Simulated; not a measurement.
# 1T-PtSSe monolayer in a perpendicular field, part 2 of 2

Wanted: the out-of-plane response of the 1T-PtSSe monolayer. A positive field points along +c.

Plane-wave DFT, PBE-D3(BJ), built-in PAW.

So far. Step 2 (Relaxing the slab): The lattice constant a goes from 3.660 to 3.622 Å.

## Step 3: Atoms held, field 0

A sawtooth potential applies the field, turning back in the middle of the vacuum. With the dipole correction the typed value is the field outside the slab. The induced dipole is small, so the SCF threshold is tight.

The cell differs from the one that the last finished run ended in (c 35.222 → 20.572 Å).

Input file input.yaml:

```yaml
crystal:
  lattice:
    - [3.6222009603, 0.0, 0.0]
    - [-1.8111004802, 3.1369180493, 0.0]
    - [0.0, 0.0, 20.5720334407]
  atoms:
    - { symbol: Se, position: [0.6666666667, 0.3333333333, 0.4374871364] }
    - { symbol: Pt, position: [0.0, 0.0, 0.5032819796] }
    - { symbol: S, position: [0.3333333333, 0.6666666667, 0.5625128636] }
kpoints:
  mp_grid: { grid: [18, 18, 1] }
  band_path:
    path: [[0, 0, 0], [0.5, 0, 0], [0.33333333, 0.33333333, 0], [0, 0, 0]]
    npoints: 16
hamiltonian:
  xc: pbe
  dispersion: d3bj
scf:
  occupations: { method: fermi_dirac, width: 0.02585 }
  convergence: { dr2_threshold: 1.0e-10 }
efield:
  axis: 3
  dipole_correction: true
  ramp_position: 0.97
  ramp_width: 0.06
  amplitude: 0
output:
  dos: { projected: true, e_range: [-6, 5] }
  write_potential: true
  write_density: true
  volumetric_format: npy
  elf: true
```

Started as:

```bash
$ dft run input.yaml --threads 2 --pin off --max-ram 3072MiB --backend cpu --events-out ev --progress --plain --runs-dir out
```

Numbers of over 12 decimals in the logs are rounded to 6 here.

Output:

```text
[...]
Crystal: 3 atoms, lattice volume = 233.751 Å³
Basis set: ecut = 420 eV, 4497 PW (Γ)
Bands: 24, of which v1, the nominal top of the filled ones, is band 20 counted from 1 (19 counted from 0)
Symmetry: 6 space group operations
[...]
k-points: 37 of 324 (time reversal used)
[...]
SCF iter   1: F=—  HF=-18896.105908 eV  |F-HF|=—  |Δ(HF+E_count)|=         —  Δρ=1.48e-3  dr2=3.62e-3  ethr=1.77e-3  p=-0.044 e·Å  D=-3.39e-2 V/Å  ΔV_dip=0.70 eV  dr2_dipole=8.47e-5  V_vac-E_F(+/−)=5.55/4.86 eV  ⟨swp⟩=9.0  Hψ=4787  notcnv=0
efield: sawtooth ramp at fractional position 0.9700 (set: `efield.ramp_position`, or a place that a band, a saddle search or an elastic batch's reference lends), width 0.0600; the density the first Hamiltonian is built on has a dipole p = -0.044 e·Å; the dipole correction subtracts the counter field D = -3.39e-2 V/Å, which shifts the + side's vacuum level by +0.70 eV against the − side's; the planar-averaged density in the ramp window peaks in size at 8.8e-6 e/Å³
[...]
SCF iter   2: F=—  HF=-18896.108798 eV  |F-HF|=—  |Δ(HF+E_count)|=   2.89e-3  Δρ=7.78e-4  dr2=1.94e-3  ethr=9.04e-6  p=-0.047 e·Å  D=-3.66e-2 V/Å  ΔV_dip=0.75 eV  dr2_dipole=7.47e-5  V_vac-E_F(+/−)=5.58/4.83 eV  ⟨swp⟩=3.0  Hψ=2261  notcnv=0
[...]
SCF iter  10: F=-18896.108980 eV  HF=-18896.108980 eV  |F-HF|=7.28e-12  |Δ(HF+E_count)|=  4.26e-10  Δρ=1.20e-7  dr2=3.92e-11  ethr=1.00e-12  p=-0.047 e·Å  D=-3.60e-2 V/Å  ΔV_dip=0.74 eV  dr2_dipole=1.97e-12  V_vac-E_F(+/−)=5.55/4.81 eV  ⟨swp⟩=2.7  Hψ=3328  notcnv=0
SCF 1 converged in 10 iterations: F = -18896.108980 eV  dr2 = 3.92e-11
[...]
NSCF: frozen V_eff on 49 k-points
efield: sawtooth ramp at fractional position 0.9700 (kept from the solve that this one continues, or follows in the run), width 0.0600; the density the first Hamiltonian is built on has a dipole p = -0.047 e·Å; the dipole correction subtracts the counter field D = -3.60e-2 V/Å, which shifts the + side's vacuum level by +0.74 eV against the − side's; the planar-averaged density in the ramp window peaks in size at 8.1e-6 e/Å³
[...]
SCF converged after 10 iterations
Free energy (F): -18896.108980 eV
[...]
Internal energy: -18896.108980 eV  (E = F + TS)
E sigma→0 (E₀):  -18896.108980 eV
Fermi energy:    -0.920522 eV
Dipole field:    D = -0.036003 V/Å  (p = -0.046508 e·Å, saw-weighted, corrected)
Work function:   Φ+ = 5.5474 eV   Φ− = 4.8068 eV
Levels:          The Fermi level and band energies are counted from a zero that moves with the ramp; work functions are not
[...]
--- Band table (eV; the first three rows and the last of 37) ---
  k-point 0: bands = [... 16 lower, -2.9417, -2.3202, -1.8260, -1.8260, 1.3755, 1.3755, 3.0548, 3.9282]
  k-point 1: bands = [... 16 lower, -3.0324, -2.3326, -1.8141, -1.7853, 1.1447, 1.3200, 3.1482, 4.0202]
  k-point 2: bands = [... 16 lower, -3.3021, -2.2670, -1.7994, -1.7312, 0.6309, 1.1849, 3.3879, 4.2235]
  k-point 36: bands = [... 16 lower, -4.3792, -3.8924, -2.7127, -2.4490, -0.0321, 0.4657, 4.6527, 6.6772]
```

Run time: 9.8 s. Hardware: 2 threads of Intel Xeon 6975P-C (Granite Rapids), shared host; peak memory 0.6 GiB; 19 s of CPU time.

This step gave:

* gap on the k-mesh: 1.539 eV
* dipole along the normal: -0.04651 e·Å
* gap along the path: 1.545 eV
* smallest direct gap along the path: 1.653 eV
* step between the vacuum levels: 0.7407 eV
* ionisation energy, upper face: 6.337 eV
* electron affinity, upper face: 4.792 eV
* ionisation energy, lower face: 5.597 eV
* gap, the smaller of path and mesh: 1.539 eV

Running mean over a fixed 2.7 Å (it still follows the layers) of the planar mean; the ramp of the sawtooth is left out. Electron's electrostatic potential energy less the Fermi level against z:

| z (Å) | electron's electrostatic potential energy less the Fermi level (eV) |
| --- | --- |
| 2.86 | 4.81 |
| 3.29 | 4.81 |
| 3.71 | 4.81 |
| 4.00 | 4.81 |
| 4.43 | 4.81 |
| 4.86 | 4.80 |
| 5.29 | 4.80 |
| 5.71 | 4.79 |
| 6.00 | 4.76 |
| 6.43 | 4.64 |
| 6.86 | 4.22 |
| 7.29 | 3.17 |
| 7.71 | 1.82 |
| 8.14 | 0.259 |
| 8.43 | -1.10 |
| 8.86 | -3.68 |
| 9.29 | -6.41 |
| 9.71 | -8.23 |
| 10.14 | -8.97 |
| 10.43 | -9.16 |
| 10.86 | -8.80 |
| 11.29 | -7.00 |
| 11.71 | -4.20 |
| 12.14 | -1.31 |
| 12.43 | 0.327 |
| 12.86 | 2.37 |
| 13.29 | 4.09 |
| 13.71 | 5.12 |
| 14.14 | 5.43 |
| 14.57 | 5.52 |
| 14.86 | 5.53 |
| 15.29 | 5.54 |
| 15.71 | 5.55 |
| 16.14 | 5.55 |
| 16.57 | 5.55 |
| 16.86 | 5.55 |
| 17.29 | 5.55 |
| 17.71 | 5.55 |

The density of states has structure finer than the step of the table below, so its rows give means over 0.25 eV, whole bins alone (the curve runs from -6 to 2.74 eV). Peaks (eV: height): -5.830: 12.4, -4.510: 11.9, -2.990: 13.2, -1.260: 6.22, -0.900: 6.24, 0.890: 7.90, 1.610: 6.40.

The density of states by energy, zero at the Fermi level of the run, which the smearing sets inside the gap; means over each step:

energy (eV), density of states (states/eV a cell) and a bar:
```
    -5.75        7.3 ##############################
    -5.50        2.6 ###########
    -5.25        2.9 ############
    -5.00        1.5 ######
    -4.75        2.6 ###########
    -4.50        4.7 ###################
    -4.25        3.1 #############
    -4.00        2.9 ############
    -3.75        1.8 #######
    -3.50        0.7 ###
    -3.25        1.3 #####
    -3.00        6.6 ###########################
    -2.75        2.5 ##########
    -2.50        1.4 ######
    -2.25        2.6 ###########
    -2.00        3.1 #############
    -1.75        2.1 ########
    -1.50        3.1 #############
    -1.25        3.6 ###############
    -1.00        3.0 ############
    -0.75        1.4 ######
    -0.50        0.0 
    -0.25        0.0 
     0.00        0.0 
     0.25        0.0 
     0.50        0.0 
     0.75        1.0 ####
     1.00        4.0 #################
     1.25        1.7 #######
     1.50        3.8 ###############
     1.75        4.0 ################
     2.00        1.6 ######
     2.25        0.3 #
     2.50        0.0
```

Projected DOS per atom over height of the atomic layer and energy from the Fermi level. Layers: Se Pt S from below.

Values in states/eV, 22 rows by 3 columns, each cell a mean:
```
0.00 0.00 0.00
0.31 0.22 0.25
1.46 1.22 1.27
0.78 0.70 0.70
0.94 0.97 0.96
0.00 0.00 0.00
0.00 0.00 0.00
0.00 0.00 0.00
0.23 0.16 0.41
1.15 0.68 1.37
1.28 1.01 1.34
0.71 0.79 0.79
0.95 0.91 0.82
0.50 0.94 0.39
0.76 3.71 0.57
0.16 0.60 0.16
0.29 1.74 0.27
0.39 1.77 0.73
1.02 2.13 1.00
0.46 0.76 0.29
0.81 1.34 0.83
1.00 3.15 1.18
```
Columns: height of the atomic layer (Å) from 9 to 11.6 (not evenly spaced); rows upwards: energy from the Fermi level (eV) from -5.96 to 2.68.

The electronic bands at the labelled points (eV, zero at the Fermi level of the run, which the smearing sets inside the gap):

| point | band 17 | band 18 | band 19 | band 20 | band 21 | band 22 | band 23 | band 24 |
| --- | --- | --- | --- | --- | --- | --- | --- | --- |
| Γ | -2.02 | -1.40 | -0.91 | -0.91 | 2.30 | 2.30 | 3.98 | 4.85 |
| halfway | -2.96 | -1.41 | -1.15 | -0.99 | 0.76 | 1.86 | 5.01 | 5.35 |
| M | -3.07 | -2.66 | -2.64 | -2.19 | 1.80 | 2.03 | 4.24 | 5.63 |
| halfway | -3.24 | -2.96 | -2.06 | -1.61 | 1.22 | 1.67 | 4.98 | 6.73 |
| K | -3.46 | -2.97 | -1.79 | -1.53 | 0.89 | 1.39 | 5.57 | 7.60 |
| halfway | -2.99 | -1.69 | -1.44 | -0.81 | 1.06 | 1.22 | 5.46 | 5.88 |
| Γ | -2.02 | -1.40 | -0.91 | -0.91 | 2.30 | 2.30 | 3.98 | 4.85 |

Electrostatic potential energy in the ca plane at fractional y = 0.000, with atoms of Pt within 0.2 Å of it. With pseudopotentials it is smooth inside the atoms' cores, unlike the true potential.

Values in eV, 5 rows by 16 columns, each cell a mean:
```
  4   4   4   4   4   4   3  -1 -36 -27   2   4   4   4   4   4
  4   4   4   4   4   4   2  -2  -6  -4   1   4   4   4   4   4
  4   4   4   4   4   4   1  -5   0  -1  -1   4   4   4   4   4
  4   4   4   4   4   4   3  -1 -13  -9   1   4   4   4   4   4
  4   4   4   4   4   4   3  -2 -39 -31   2   4   4   4   4   4
```
Columns run along c (16.0 Å, from fractional 0.08 to 0.86 of the cell; values clipped at the 3rd and 97th percentile), rows up along a (3.6 Å). Atoms in or near the plane, at fractional coordinates: Pt at (0.50, 0.00).

ELF in the ca plane at fractional y = 0.000, with atoms of Pt within 0.2 Å of it. It is the smooth field of the valence electrons, not physical close to the nuclei.

Ten even steps from '0' (0.00) to '9' (0.69), each cell a mean:
```
00000000000000000001347999742100000000000000
00000000000000000123444676443210000000000000
00000000000000012467765444566542100000000000
00000000000000125899986324799975210000000000
00000000000000136899986324799986310000000000
00000000000000014688885334688764200000000000
00000000000000001245554554454321000000000000
00000000000000000012345897532100000000000000
00000000000000000001358999852100000000000000
```
Columns run along c (16.0 Å, from fractional 0.08 to 0.86 of the cell), rows up along a (3.6 Å). Atoms in or near the plane, at fractional coordinates: Pt at (0.50, 0.00).

Valence density in the ca plane at fractional y = 0.000, with atoms of Pt within 0.2 Å of it. It is the smooth field of the valence electrons, not physical close to the nuclei.

Ten steps, logarithmic in the rise over the least value, from '0' (0 e/Å³) to '9' (11 e/Å³), each cell a mean:
```
00000000000000000001247998631000000000000000
00000000000000000001235676421100000000000000
00000000000000000012233343322100000000000000
00000000000000000112332222232210000000000000
00000000000000000122332222232210000000000000
00000000000000000012232222322110000000000000
00000000000000000011233554321100000000000000
00000000000000000001236887531000000000000000
00000000000000000001247999731000000000000000
```
Columns run along c (16.0 Å, from fractional 0.08 to 0.86 of the cell), rows up along a (3.6 Å). Atoms in or near the plane, at fractional coordinates: Pt at (0.50, 0.00).

The gap is 1.54 eV, with the valence edge 6.34 eV and the conduction edge 4.79 eV under the upper vacuum level. Spin-orbit coupling, left out in this run, matters for the bands of elements this heavy.

## Step 4: Atoms held, field 0.1 V/Å

Changes to input.yaml since step 3:

```diff
@@ -25,5 +25,4 @@
   ramp_width: 0.06
-  amplitude: 0
+  amplitude: 0.1
 output:
-  dos: { projected: true, e_range: [-6, 5] }
   write_potential: true
@@ -31,2 +30 @@
   volumetric_format: npy
-  elf: true
```

Output:

```text
[...]
Crystal: 3 atoms, lattice volume = 233.751 Å³
Basis set: ecut = 420 eV, 4497 PW (Γ)
Bands: 24, of which v1, the nominal top of the filled ones, is band 20 counted from 1 (19 counted from 0)
Symmetry: 6 space group operations
[...]
k-points: 37 of 324 (time reversal used)
[...]
--- Band table (eV; the first three rows and the last of 37) ---
  k-point 0: bands = [... 16 lower, -2.9577, -2.3190, -1.8325, -1.8325, 1.3683, 1.3683, 2.9028, 3.8317]
  k-point 1: bands = [... 16 lower, -3.0455, -2.3367, -1.8206, -1.7895, 1.1374, 1.3128, 2.9848, 3.9139]
  k-point 2: bands = [... 16 lower, -3.3112, -2.2785, -1.8059, -1.7321, 0.6235, 1.1778, 3.1967, 4.1437]
  k-point 36: bands = [... 16 lower, -4.3874, -3.8971, -2.7234, -2.4520, -0.0422, 0.4603, 4.6377, 6.6234]
[key lines of the parts left out:]
SCF converged after 13 iterations
Free energy (F): -18896.105807 eV
Fermi energy:    -0.924529 eV
Dipole field:    D = -0.013125 V/Å  (p = -0.016954 e·Å, saw-weighted, corrected)
```

Wall time 9.6 s (2 threads); peak memory 0.61 GiB.

The dipole is -0.0170 e·Å, 0.0296 e·Å from its value without field, and the gap 1.530 eV.

## Step 5: Single point, field -0.1 V/Å

Changes to input.yaml since step 4:

```diff
@@ -25,3 +25,3 @@
   ramp_width: 0.06
-  amplitude: 0.1
+  amplitude: -0.1
 output:
```

Output:

```text
[...]
Crystal: 3 atoms, lattice volume = 233.751 Å³
Basis set: ecut = 420 eV, 4497 PW (Γ)
Bands: 24, of which v1, the nominal top of the filled ones, is band 20 counted from 1 (19 counted from 0)
Symmetry: 6 space group operations
[...]
k-points: 37 of 324 (time reversal used)
[...]
--- Band table (eV; the first three rows and the last of 37) ---
  k-point 0: bands = [... 16 lower, -2.9269, -2.3224, -1.8206, -1.8206, 1.3817, 1.3817, 3.1572, 3.8373]
  k-point 1: bands = [... 16 lower, -3.0206, -2.3296, -1.8087, -1.7822, 1.1509, 1.3261, 3.2604, 3.9113]
  k-point 2: bands = [... 16 lower, -3.2942, -2.2567, -1.7939, -1.7313, 0.6372, 1.1910, 3.5265, 4.0735]
  k-point 36: bands = [... 16 lower, -4.3721, -3.8887, -2.7030, -2.4470, -0.0231, 0.4700, 4.6657, 6.7228]
[key lines of the parts left out:]
SCF converged after 12 iterations
Free energy (F): -18896.115108 eV
Fermi energy:    -0.917560 eV
Dipole field:    D = -0.058868 V/Å  (p = -0.076044 e·Å, saw-weighted, corrected)
```

Elapsed: 10 s, on 2 threads; peak memory 0.61 GiB.

The dipole is -0.0760 e·Å, -0.0295 e·Å from its value without field, and the gap 1.548 eV.

## Step 6: Response, atoms held

This step: plane-wave DFT, PBE-D3(BJ), built-in PAW; response to a field along the normal, atoms held.

The dipoles give the slope, and the difference of two potentials shows where the field is screened.

This step gave:

```yaml
equivalent_conductor_thickness_p_eps_0ae: 4.705 Å
distance_between_the_outer_atoms: 2.572 Å
```

The dipole of the cell by applied field:

| applied field (V/Å) | dipole of the cell (e·Å) |
| --- | --- |
| -0.1000 | -0.0760 |
| 0.0000 | -0.0465 |
| 0.1000 | -0.0170 |

Local field over the applied field, running mean. From the potentials at -0.1 and 0.1 V/Å; running mean over 2.5 Å. The local field over applied field by z:

| z (Å) | local field over applied field |
| --- | --- |
| 4.00 | 0.999 |
| 4.29 | 0.999 |
| 4.71 | 0.997 |
| 5.00 | 0.994 |
| 5.43 | 0.986 |
| 5.71 | 0.975 |
| 6.00 | 0.958 |
| 6.43 | 0.910 |
| 6.71 | 0.857 |
| 7.00 | 0.785 |
| 7.43 | 0.652 |
| 7.71 | 0.555 |
| 8.14 | 0.402 |
| 8.43 | 0.303 |
| 8.71 | 0.213 |
| 9.14 | 0.110 |
| 9.43 | 0.0659 |
| 9.71 | 0.0381 |
| 10.14 | 0.0191 |
| 10.43 | 0.0229 |
| 10.86 | 0.0537 |
| 11.14 | 0.0926 |
| 11.43 | 0.149 |
| 11.86 | 0.265 |
| 12.14 | 0.358 |
| 12.43 | 0.459 |
| 12.86 | 0.611 |
| 13.14 | 0.706 |
| 13.57 | 0.830 |
| 13.86 | 0.891 |
| 14.14 | 0.935 |
| 14.57 | 0.971 |
| 14.86 | 0.984 |
| 15.14 | 0.991 |
| 15.57 | 0.996 |
| 15.86 | 0.998 |
| 16.29 | 0.999 |
| 16.57 | 1.000 |

Electrons, planar mean, per unit field. Table of induced electron density by z:

z (Å), induced electron density (e/Å³ per V/Å) and a bar from the least value:
```
      4.5    0.00001 ###############
      5.0    0.00003 ###############
      5.5    0.00008 ###############
      6.0    0.00021 ################
      6.5    0.00053 #################
      7.0    0.00125 #####################
      7.5    0.00254 ##########################
      8.0    0.00333 ##############################
      8.5    0.00176 #######################
      9.0    0.00110 ####################
      9.5    0.00041 #################
     10.0   -0.00027 ##############
     10.5   -0.00015 ##############
     11.0   -0.00009 ###############
     11.5   -0.00127 #########
     12.0   -0.00194 ######
     12.5   -0.00336 
     13.0   -0.00237 ####
     13.5   -0.00109 ##########
     14.0   -0.00042 #############
     14.5   -0.00016 ##############
     15.0   -0.00005 ###############
     15.5   -0.00002 ###############
     16.0   -0.00001 ###############
     16.5    0.00000 ###############
```

The smaller of the gaps on the path and on the k-mesh, counted as 0 under 0.03 eV. The gap by applied field:

| applied field (V/Å) | gap (eV) |
| --- | --- |
| -0.1000 | 1.55 |
| 0.0000 | 1.54 |
| 0.1000 | 1.53 |

By hand: between -0.1 and 0.1 V/Å the dipole changes by 0.05909 e·Å, a slope of 0.2954 e·Å²/V. A perfect conductor of thickness t has p = ε₀AEt, so t = 180.95 × 0.2954 / 11.363 = 4.71 Å (e/ε₀ = 180.95 V·Å, A in Å²).

The induced dipole is that of a conductor 4.71 Å thick.

## Step 7: Summary of results

| Item | Value |
| --- | --- |
| gap without field | 1.54 eV |
| ionisation energy, upper face | 6.34 eV |
| electron affinity, upper face | 4.79 eV |
| step between the vacuum levels | 0.741 eV |
| equivalent conductor thickness, atoms held | 4.71 Å |

The induced dipole equals that of a perfect conductor 4.71 Å thick, while the outer atoms lie 2.57 Å apart; an out-of-plane ε follows only once a thickness t is chosen, by 1 − 1/ε = 4.71 Å / t. The two faces differ: the vacuum level above lies 0.74 eV higher than the one below. The gap stays within 0.01 eV of 1.54 eV over the fields run, up to 0.1 V/Å in size. Semilocal functionals give gaps that are too small, and excitons are not included. Spin-orbit coupling is left out, which matters for the bands of elements this heavy.

[Logs are printed without paths, hosts, clocks, repeated set-up lines and the standing remarks that a program may print on its own settings, such as how far it seeks lower states.]

[Hosts, paths, dates, database ids (printed as entryN), source tags and the programs' standing remarks are cut or masked in the printed files.]

[Maps of the electrostatic potential energy from the program leave out the sawtooth potential of an applied field or a dipole correction, so their vacuum need not be flat; planar profiles and work functions include it.]

[The density of states shown here was stored with 400 of the rows of the run's finer table, so its peaks can read low, often by over a quarter, or be missed, and its means over a window can be off by a tenth or more.]
